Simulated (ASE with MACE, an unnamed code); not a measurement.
# W in place of Co at several sites of (10-13) twin boundary in hcp Co with 11 % W, 2 of 8 solute atoms at the boundaries (70 atoms), part 3 of 4

Aim: make W in place of Co at several sites of (10-13) twin boundary in hcp Co with 11 % W, 2 of 8 solute atoms at the boundaries (70 atoms), relax each, and compare their energies.

unnamed code; Kohn-Sham DFT, PBE, PAW (set soft_2), plane waves.

The cell: 62 Co and 8 W. The cell is under 6 Å thick along one periodic direction. The levels lack spin–orbit coupling.

So far. Step 2 (Single point at the start): The r.m.s. force at the start is 0.13 eV/Å. Step 3 (Relaxation): The relaxation converged after 11 steps, 0.926 eV below its start, with a largest force component of 0.050 eV/Å.

### Step 5. W on a site of Co, site Co21

The site has 10 bonded neighbours (Co9W) at 2.52 Å on average, in the upper grain. The change is made in the relaxed cell and the atoms are relaxed again, with spin allowed.

Contents of input.yaml:

```yaml
crystal:
  lattice:
    - [8.59978, 0.0, 0.0]
    - [-2.22036, 4.53095, 0.0]
    - [0.0, 0.0, 20.79892]
  atoms:
    [... atom lines 1 to 17 left out ...]
    - { symbol: Co, position: [0.87319, 0.16415, 0.4997], spin: 1.7 }
    - { symbol: Co, position: [0.39595, 0.29995, 0.49958], spin: 1.7 }
    - { symbol: Co, position: [0.91153, 0.22128, 0.95122], spin: 1.7 }
    - { symbol: W, position: [0.47542, 0.39896, 0.94195], spin: 1.7 }
    - { symbol: W, position: [0.1613, 0.14448, 0.89814] }
    - { symbol: Co, position: [0.70061, 0.30584, 0.88599], spin: 1.7 }
    - { symbol: Co, position: [0.4063, 0.0819, 0.841], spin: 1.7 }
    [... atom lines 25 to 70 left out ...]
magnetization:
  spin_polarized: true
kpoints:
  mp_grid: { grid: [2, 4, 1] }
hamiltonian:
  xc: pbe
scf:
  occupations: { method: fermi_dirac, width: 0.1 }
  lower_state_search: "off"
output:
  forces: true
  eigenvalues: true
relax:
  f_tol: 0.05
  max_steps: 90
```

Started as:

```console
dft run input.yaml --threads 6 --pin off --max-ram 102400MiB --backend cuda --events-out ev --progress --plain --runs-dir out
```

Numbers of over 12 decimals in the logs are rounded to 6 here.

Log:

```text
[...]
GPU FFT provider: cuFFT
GPU libraries: cuBLAS 13.8.2, cuFFT 12.4.0, cuSOLVER 12.3.4
Crystal: 70 atoms, lattice volume = 810.434 Å³
Basis set: ecut = 420 eV, 15875 PW (Γ), exchange–correlation on 120×72×288 points (8 copies of the dense FFT grid, shifted against one another)
Bands: 762, of which v1, the nominal top of the filled ones, is band 582 counted from 1 (581 counted from 0)
Symmetry: 1 space group operations
[...]
k-points: 6 of 8 (time reversal used)
[...]
Starting moments: Σ|m| = 105.4 μB on 62 of 70 sites
[...]
GPU buffer pool allocated for 311040 grid points (all kernels)
[...]
SCF iter   1: F=—  HF=-406253.111165 eV  |F-HF|=—  |Δ(HF+E_count)|=         —  Δρ=2.73e-1 (↑8.97e-2 ↓2.73e-1)  dr2=8.79e3  dr2_m=8.71e1  M=63.296 μB ∫|m|=67.771 μB  β_m=0.30  ethr=3.10e-3  ⟨swp⟩=4.1  Hψ=26693  notcnv=0  defer=742
[...]
SCF iter  34: F=-406151.115312 eV  HF=-406151.115368 eV  |F-HF|=5.60e-5  |Δ(HF+E_count)|=   2.90e-6  Δρ=3.87e-5 (↑3.03e-5 ↓3.87e-5)  dr2=5.86e-5  dr2_m=3.71e-6  M=75.133 μB ∫|m|=88.025 μB  ethr=5.37e-9  ⟨swp⟩=2.5  Hψ=20835  notcnv=0
SCF 1 converged in 34 iterations: F = -406151.115312 eV  dr2 = 5.86e-5
[...]
relax step   1: F+E_penalty+E_count = -406151.11531212 eV  Δ(F+E_penalty+E_count) = +0.000e0 eV  max|allowed force component| = 1.110e0 eV/Å  Δτ_max = 0.0000 Å  (34 SCF iters, dr2 threshold 6.25e-5 eV, accepted)
[...]
relax step   2: F+E_penalty+E_count = -406151.32228964 eV  Δ(F+E_penalty+E_count) = -2.070e-1 eV  max|allowed force component| = 4.421e-1 eV/Å  Δτ_max = 0.0929 Å  (16 SCF iters, dr2 threshold 7.71e-5 eV, accepted)
[...]
relax step   3: F+E_penalty+E_count = -406151.36507137 eV  Δ(F+E_penalty+E_count) = -4.278e-2 eV  max|allowed force component| = 4.529e-1 eV/Å  Δτ_max = 0.2000 Å  (21 SCF iters, dr2 threshold 1.22e-5 eV, accepted)
[...]
relax step   4: F+E_penalty+E_count = -406151.43843005 eV  Δ(F+E_penalty+E_count) = -7.336e-2 eV  max|allowed force component| = 1.214e-1 eV/Å  Δτ_max = 0.1338 Å  (20 SCF iters, dr2 threshold 3.25e-5 eV, accepted)
[...]
relax step   5: F+E_penalty+E_count = -406151.45162246 eV  Δ(F+E_penalty+E_count) = -1.319e-2 eV  max|allowed force component| = 8.543e-2 eV/Å  Δτ_max = 0.0536 Å  (26 SCF iters, accepted)
[...]
relax step   6: F+E_penalty+E_count = -406151.45537880 eV  Δ(F+E_penalty+E_count) = -3.756e-3 eV  max|allowed force component| = 2.079e-2 eV/Å  Δτ_max = 0.0203 Å  (26 SCF iters, accepted)
SCF converged after 26 iterations
Magnetization: 74.4205 μB (618.7103 up, 544.2897 down)
Absolute magnetization: 87.5978 μB (∫|ρ↑−ρ↓|, with the PAW one-centre terms)
[...]
Per-site moments (μB) at R_I (Å): [(1.315396, 1.008598), (1.627541, 0.957702), (1.090831, 0.952815), (1.282998, 0.952815), (1.438186, 0.966848), (1.195859, [...]
Free energy (F): -406151.455379 eV
[...]
Internal energy: -406148.911748 eV  (E = F + TS)
E sigma→0 (E₀):  -406150.183564 eV
Entropy (-TS):   -2.543630 eV (-36.338 meV/atom)
Fermi energy:    19.169215 eV
[...]
--- Forces (eV/Å), atoms counted from 1 ---
  atom   1  Co     0.00103040     0.00087406    -0.00307315
  atom   2  Co     0.00405469    -0.00453739    -0.00872103
  atom   3  Co     0.00376771     0.00193768     0.00313889
  atom   4  Co    -0.00263904    -0.00129233     0.00515215
  atom   5  Co    -0.00151078     0.00544558    -0.00387660
  atom   6  Co    -0.00619303    -0.00356927    -0.00132717
  atom   7  W      0.01461035     0.00421917     0.00591968
  atom   8  Co     0.00022973    -0.00282457     0.00288194
  atom   9  Co    -0.00315835     0.00013393     0.00373488
  atom  10  Co    -0.00446493     0.00338852    -0.00070926
  atom  11  W     -0.00354027     0.00184580    -0.00676561
  atom  12  Co    -0.00207310    -0.00731643     0.00071790
  atom  13  Co    -0.00321103     0.00345417    -0.00028136
  atom  14  Co     0.00047442     0.00144579    -0.00417508
[...]
atom  69  W     -0.00367124    -0.00052748     0.00113507
  atom  70  Co     0.00074742    -0.00306657    -0.00269702
  max |Σ_I F_I| component: 2.97e-5 eV/Å
--- Band table (eV; the first three rows and the last of 12) ---
[...]
--- Relaxed structure (6 steps of the walk, 6 accepted, 0 SCFs on fresh bases) ---
  F+E_penalty+E_count = -406151.45537880 eV   max|allowed force component| = 2.079e-2 eV/Å
  atoms:
    - { symbol: Co, position: [0.232051, 0.434247, 0.00293171] }
    - { symbol: Co, position: [0.957824, -0.025110, 0.043812] }
    - { symbol: Co, position: [0.483472, 0.370966, 0.060653] }
    - { symbol: Co, position: [0.209260, 0.162840, 0.105010] }
[...]
- { symbol: Co, position: [0.160444, 0.876465, 0.557575] }
```

Elapsed: 65 s, on 1 × NVIDIA H100 80GB HBM3 with 6 threads of AMD EPYC 7R13 (Zen 3), shared host; peak memory 2.4 GiB; 4.1 min of CPU time.

That memory is the host's; the program planned 33.2 GiB on the GPU.

The program notes that starting moments were not kept.

The relaxation converged after 6 steps, 0.340 eV below its start, with a largest force component of 0.021 eV/Å.

Local excerpt of 11 atoms (numbers count through the whole input) about the W atom, after relaxation; x, y, z are measured from there.

| atom | x | y | z | distance (Å) | bonds | moment (μB) |
| --- | --- | --- | --- | --- | --- | --- |
| W21 | 0.00 | 0.00 | 0.00 | 0.00 | 10 | -0.22 |
| Co3 | -0.16 | -0.08 | 2.33 | 2.33 | 10 | 1.09 |
| Co23 | 1.98 | -0.48 | -1.37 | 2.46 | 11 | 1.26 |
| Co58 | 0.87 | 1.86 | -1.37 | 2.46 | 11 | 1.28 |
| Co56 | -1.40 | 2.12 | -0.22 | 2.55 | 10 | 1.25 |
| Co56 | 0.82 | -2.41 | -0.22 | 2.56 | 10 | 1.25 |
| Co59 | -1.22 | 0.81 | -2.25 | 2.69 | 12 | 1.32 |
| Co24 | -0.11 | -1.47 | -2.25 | 2.69 | 12 | 1.30 |
| Co1 | -2.46 | 0.21 | 1.13 | 2.71 | 13 | 1.32 |
| Co36 | -1.33 | -2.09 | 1.13 | 2.72 | 13 | 1.31 |
| W22 | -2.37 | -1.17 | -1.04 | 2.84 | 12 | -0.23 |

The column of bonds counts only the pairs Co-Co within 3.02 Å, Co-W within 3.02 Å, W-W within 3.02 Å; other neighbours, such as metal atoms beside each other in a compound, aren't counted, and periodic images can show an atom twice.

The largest move is 0.32 Å, by W21.

### Step 6. W on a site of Co, site Co45

The site has 12 bonded neighbours (Co9W3) at 2.53 Å on average, in the lower grain. 

input.yaml, the sections that differ from step 5:

```yaml
crystal:
  lattice:
    - [8.59978, 0.0, 0.0]
    - [-2.22036, 4.53095, 0.0]
    - [0.0, 0.0, 20.79892]
  atoms:
    [... atom lines 1 to 41 left out ...]
    - { symbol: W, position: [0.97669, 0.72327, 0.16645] }
    - { symbol: Co, position: [0.67156, 0.97683, 0.21189], spin: 1.7 }
    - { symbol: Co, position: [0.21702, 0.64421, 0.22561], spin: 1.7 }
    - { symbol: W, position: [0.90656, 0.9262, 0.27128], spin: 1.7 }
    - { symbol: Co, position: [0.4526, 0.57862, 0.28184], spin: 1.7 }
    - { symbol: W, position: [0.13349, 0.83905, 0.32611] }
    - { symbol: Co, position: [0.69899, 0.52149, 0.3381], spin: 1.7 }
    [... atom lines 49 to 70 left out ...]
# magnetization, kpoints, hamiltonian, scf, output, relax: as in step 5
```

Log:

```text
[...]
GPU FFT provider: cuFFT
GPU libraries: cuBLAS 13.8.2, cuFFT 12.4.0, cuSOLVER 12.3.4
Crystal: 70 atoms, lattice volume = 810.434 Å³
Basis set: ecut = 420 eV, 15875 PW (Γ), exchange–correlation on 120×72×288 points (8 copies of the dense FFT grid, shifted against one another)
Bands: 762, of which v1, the nominal top of the filled ones, is band 582 counted from 1 (581 counted from 0)
Symmetry: 1 space group operations
[...]
k-points: 6 of 8 (time reversal used)
[...]
Starting moments: Σ|m| = 105.4 μB on 62 of 70 sites
[...]
GPU buffer pool allocated for 311040 grid points (all kernels)
[...]
SCF iter   1: F=—  HF=-406229.796573 eV  |F-HF|=—  |Δ(HF+E_count)|=         —  Δρ=2.29e-1 (↑9.97e-2 ↓2.29e-1)  dr2=5.98e3  dr2_m=5.40e1  M=62.299 μB ∫|m|=67.517 μB  β_m=0.30  ethr=3.10e-3  ⟨swp⟩=4.0  Hψ=26640  notcnv=0  defer=736
[...]
SCF iter   3: F=—  HF=-406174.070654 eV  |F-HF|=—  |Δ(HF+E_count)|=    5.08e1  Δρ=1.49e-1 (↑9.42e-2 ↓1.49e-1)  dr2=2.58e3  dr2_m=1.28e1  M=62.068 μB ∫|m|=69.073 μB  β_m=0.30  ethr=3.10e-3  ⟨swp⟩=3.0  Hψ=19093  notcnv=0  defer=1143
[...]
SCF iter  11: F=—  HF=-406150.154800 eV  |F-HF|=—  |Δ(HF+E_count)|=   9.38e-2  Δρ=1.31e-2 (↑1.31e-2 ↓1.04e-2)  dr2=1.01e0  dr2_m=8.58e-1  M=73.947 μB ∫|m|=85.254 μB  β_m=0.30  ethr=1.18e-4  ⟨swp⟩=1.7  Hψ=9505  notcnv=0  defer=1126
[...]
SCF iter  13: F=—  HF=-406150.770506 eV  |F-HF|=—  |Δ(HF+E_count)|=   4.69e-1  Δρ=3.00e-2 (↑1.78e-2 ↓3.00e-2)  dr2=1.67e1  dr2_m=8.27e-1  M=74.128 μB ∫|m|=85.894 μB  β_m=0.03  ethr=8.68e-5  ⟨swp⟩=2.0  Hψ=16334  notcnv=0  defer=1126  recentre
[...]
SCF iter  33: F=—  HF=-406150.376439 eV  |F-HF|=—  |Δ(HF+E_count)|=   7.70e-6  Δρ=1.12e-4 (↑5.33e-5 ↓1.12e-4)  dr2=2.26e-4  dr2_m=1.59e-5  M=75.814 μB ∫|m|=88.372 μB  β_m=0.25  ethr=5.37e-9  ⟨swp⟩=10.4  Hψ=38646  notcnv=0  recentre
SCF iter  34: F=-406150.376378 eV  HF=-406150.376435 eV  |F-HF|=5.63e-5  |Δ(HF+E_count)|=   4.07e-6  Δρ=5.20e-5 (↑3.31e-5 ↓5.20e-5)  dr2=6.00e-5  dr2_m=8.98e-6  M=75.811 μB ∫|m|=88.369 μB  ethr=5.37e-9  ⟨swp⟩=3.0  Hψ=20935  notcnv=0
SCF 1 converged in 34 iterations: F = -406150.376378 eV  dr2 = 6.00e-5
[...]
relax step   1: F+E_penalty+E_count = -406150.37637831 eV  Δ(F+E_penalty+E_count) = +0.000e0 eV  max|allowed force component| = 2.197e0 eV/Å  Δτ_max = 0.0000 Å  (34 SCF iters, dr2 threshold 6.25e-5 eV, accepted)
[...]
relax step   2: F+E_penalty+E_count = -406150.90779767 eV  Δ(F+E_penalty+E_count) = -5.314e-1 eV  max|allowed force component| = 3.511e-1 eV/Å  Δτ_max = 0.1098 Å  (16 SCF iters, dr2 threshold 1.00e-4 eV, accepted)
[...]
relax step   3: F+E_penalty+E_count = -406150.85037314 eV  Δ(F+E_penalty+E_count) = +5.742e-2 eV  max|allowed force component| = 6.029e-1 eV/Å  Δτ_max = 0.1657 Å  (26 SCF iters, dr2 threshold 7.70e-6 eV, rejected (line search))
[...]
relax step   4: F+E_penalty+E_count = -406150.98907844 eV  Δ(F+E_penalty+E_count) = -8.128e-2 eV  max|allowed force component| = 4.261e-2 eV/Å  Δτ_max = 0.0705 Å  (36 SCF iters, accepted)
SCF converged after 36 iterations
Magnetization: 75.1174 μB (619.0587 up, 543.9413 down)
Absolute magnetization: 87.7274 μB (∫|ρ↑−ρ↓|, with the PAW one-centre terms)
[...]
Per-site moments (μB) at R_I (Å): [(1.432590, 0.994138), (1.585846, 0.964966), (1.755500, 0.953077), (1.256388, 0.970157), (1.454743, 0.969400), [...]
Free energy (F): -406150.989078 eV
[...]
Internal energy: -406148.454472 eV  (E = F + TS)
E sigma→0 (E₀):  -406149.721775 eV
Entropy (-TS):   -2.534606 eV (-36.209 meV/atom)
Fermi energy:    19.174435 eV
[...]
Σ components = -406150.989078   (vs F -406150.989078, Δ=0.00e0)
--- Forces (eV/Å), atoms counted from 1 ---
  atom   1  Co     0.00982201    -0.00042227     0.00696621
  atom   2  Co     0.00412000    -0.00965301    -0.02367340
  atom   3  Co    -0.00297254     0.00826048    -0.00830679
  atom   4  Co     0.00776151     0.00021666    -0.01878175
[...]
atom  70  Co     0.00381984    -0.00450546    -0.00044172
  max |Σ_I F_I| component: 3.01e-5 eV/Å
--- Band table (eV; the first three rows and the last of 12) ---
[...]
--- Relaxed structure (4 steps of the walk, 3 accepted, 0 SCFs on fresh bases) ---
  F+E_penalty+E_count = -406150.98907844 eV   max|allowed force component| = 4.261e-2 eV/Å
  atoms:
    - { symbol: Co, position: [0.229801, 0.436526, 0.00119099] }
    - { symbol: Co, position: [0.963252, -0.000341283, 0.042375] }
    - { symbol: Co, position: [0.490956, 0.339089, 0.050828] }
    - { symbol: Co, position: [0.220136, 0.166193, 0.102786] }
[...]
- { symbol: Co, position: [0.159564, 0.886462, 0.558932] }
```

Elapsed: 61 s, on 1 × NVIDIA H100 80GB HBM3 with 6 threads; peak memory 2.4 GiB.

That memory is the host's; the program planned 33.2 GiB on the GPU.

The relaxation converged after 4 steps, 0.613 eV below its start, with a largest force component of 0.043 eV/Å.

The surroundings of the W atom, after relaxation, nearest first, numbered as they follow in the input and with coordinates relative to it.

```
atom      x      y      z  distance (Å)  bonds  moment (μB)
 W45   0.00   0.00   0.00          0.00     12        -0.12
Co13  -1.96   0.40   1.40          2.44     12         1.03
Co48  -0.80  -1.88   1.38          2.46     12         1.06
Co10  -0.99   2.26  -0.12          2.47     12         0.36
Co43  -2.04   0.27  -1.38          2.48     12         0.79
 Co8  -0.92  -1.93  -1.36          2.54     12         0.80
Co12   1.32   1.93   1.05          2.56     12         0.95
Co10   1.23  -2.27  -0.12          2.58     12         0.36
Co50   0.25   0.07   2.59          2.60     12         1.38
 W47   2.38  -0.41   1.12          2.66     12        -0.13
 Co9   2.29   1.06  -1.05          2.74     12         0.69
  W7   0.02   1.34  -2.44          2.79     13        -0.12
 W42   1.18  -0.90  -2.37          2.79     13        -0.11
```

The column of bonds counts only the pairs Co-Co within 3.02 Å, Co-W within 3.02 Å, W-W within 3.02 Å; other neighbours, such as metal atoms beside each other in a compound, aren't counted, and periodic images can show an atom twice.

The largest move is 0.15 Å, by W45.

### Step 7. W on a site of Co, site Co31

The site has 12 bonded neighbours (Co9W3) at 2.53 Å on average, in the upper grain. 

Input and log are left out; they have the form of those shown for this kind of step.

Wall time 77 s (1 × NVIDIA H100 80GB HBM3 with 6 threads of AMD EPYC 7R13 (Zen 3), shared host); peak memory 2.4 GiB; 4.8 min of CPU time.

That memory is the host's; the program planned 33.2 GiB on the GPU.

The relaxation converged after 6 steps, 0.481 eV below its start, with a largest force component of 0.017 eV/Å.

(Continued in part 4 of 4.)

[Logs are printed without paths, hosts, clocks, repeated set-up lines and the standing remarks that a program may print on its own settings, such as how far it seeks lower states.]

[Hosts, paths, dates, database ids (printed as entryN), source tags and the programs' standing remarks are cut or masked in the printed files.]
